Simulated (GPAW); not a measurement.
# Calculated records

```
A Ag chain with two Co atoms in line: relaxation, then transmission at several l
1.0
     9.00000    0.00000    0.00000
     0.00000    9.00000    0.00000
     0.00000    0.00000   41.53100
Ag Co
14 2
Direct
  0.50000 0.50000 0.03202
  0.50000 0.50000 0.09607
  0.50000 0.50000 0.16012
  0.50000 0.50000 0.22417
  0.50000 0.50000 0.28822
  0.50000 0.50000 0.35227
  0.50000 0.50000 0.41542
  0.50000 0.50000 0.58458
  0.50000 0.50000 0.64773
  0.50000 0.50000 0.71178
  0.50000 0.50000 0.77583
  0.50000 0.50000 0.83988
  0.50000 0.50000 0.90393
  0.50000 0.50000 0.96798
  0.50000 0.50000 0.47566
  0.50000 0.50000 0.52434
# method: GPAW LCAO, PAW setups; Landauer transmission from Green's functions with principal layers (ASE), zero bias (and 2 further levels or steps)
# program: GPAW 26.7.0
# settings of one run: DZP basis, PBE, grid spacing 0.18 Å, smearing width 0.1 eV, energies (-2, 2, 0.025) eV, broadening 0.0001 eV, 1×1×2 SCF mesh, 11 k-points along the leads, period 10.64 Å, temperature 300 K, bias (0.1, 0.2, 0.5, 1, 1.5, 2) V, collinear spin, starting moments on Co, summing to 4 μB
# cost: 7 runs, 37 min in all on 1 thread of Arm Neoverse V1, shared host (the runs of this entry)
# notes: The leads kept an estimated spacing and the cell its length, so the junction may be under some tension or compression. The geometry comes from the orbital basis, which tends to overbind, and kept the symmetry of the start, so a structure of lower symmetry may lie lower. The currents use the zero-bias T(E) throughout, which holds only while the bias is small against the distance to the nearest feature. One magnetic start was tried; another order may lie lower.
# conductance: 0.986 G₀
# transmission at the Fermi level, mean of the spins: 0.986
# thermopower: about 0 (under 1.5 μV/K)
# open channels of the lead there: 1
```

[Logs are printed without paths, hosts, clocks, repeated set-up lines and the standing remarks that a program may print on its own settings, such as how far it seeks lower states.]

[Hosts, paths, dates, database ids (printed as entryN), source tags and the programs' standing remarks are cut or masked in the printed files.]
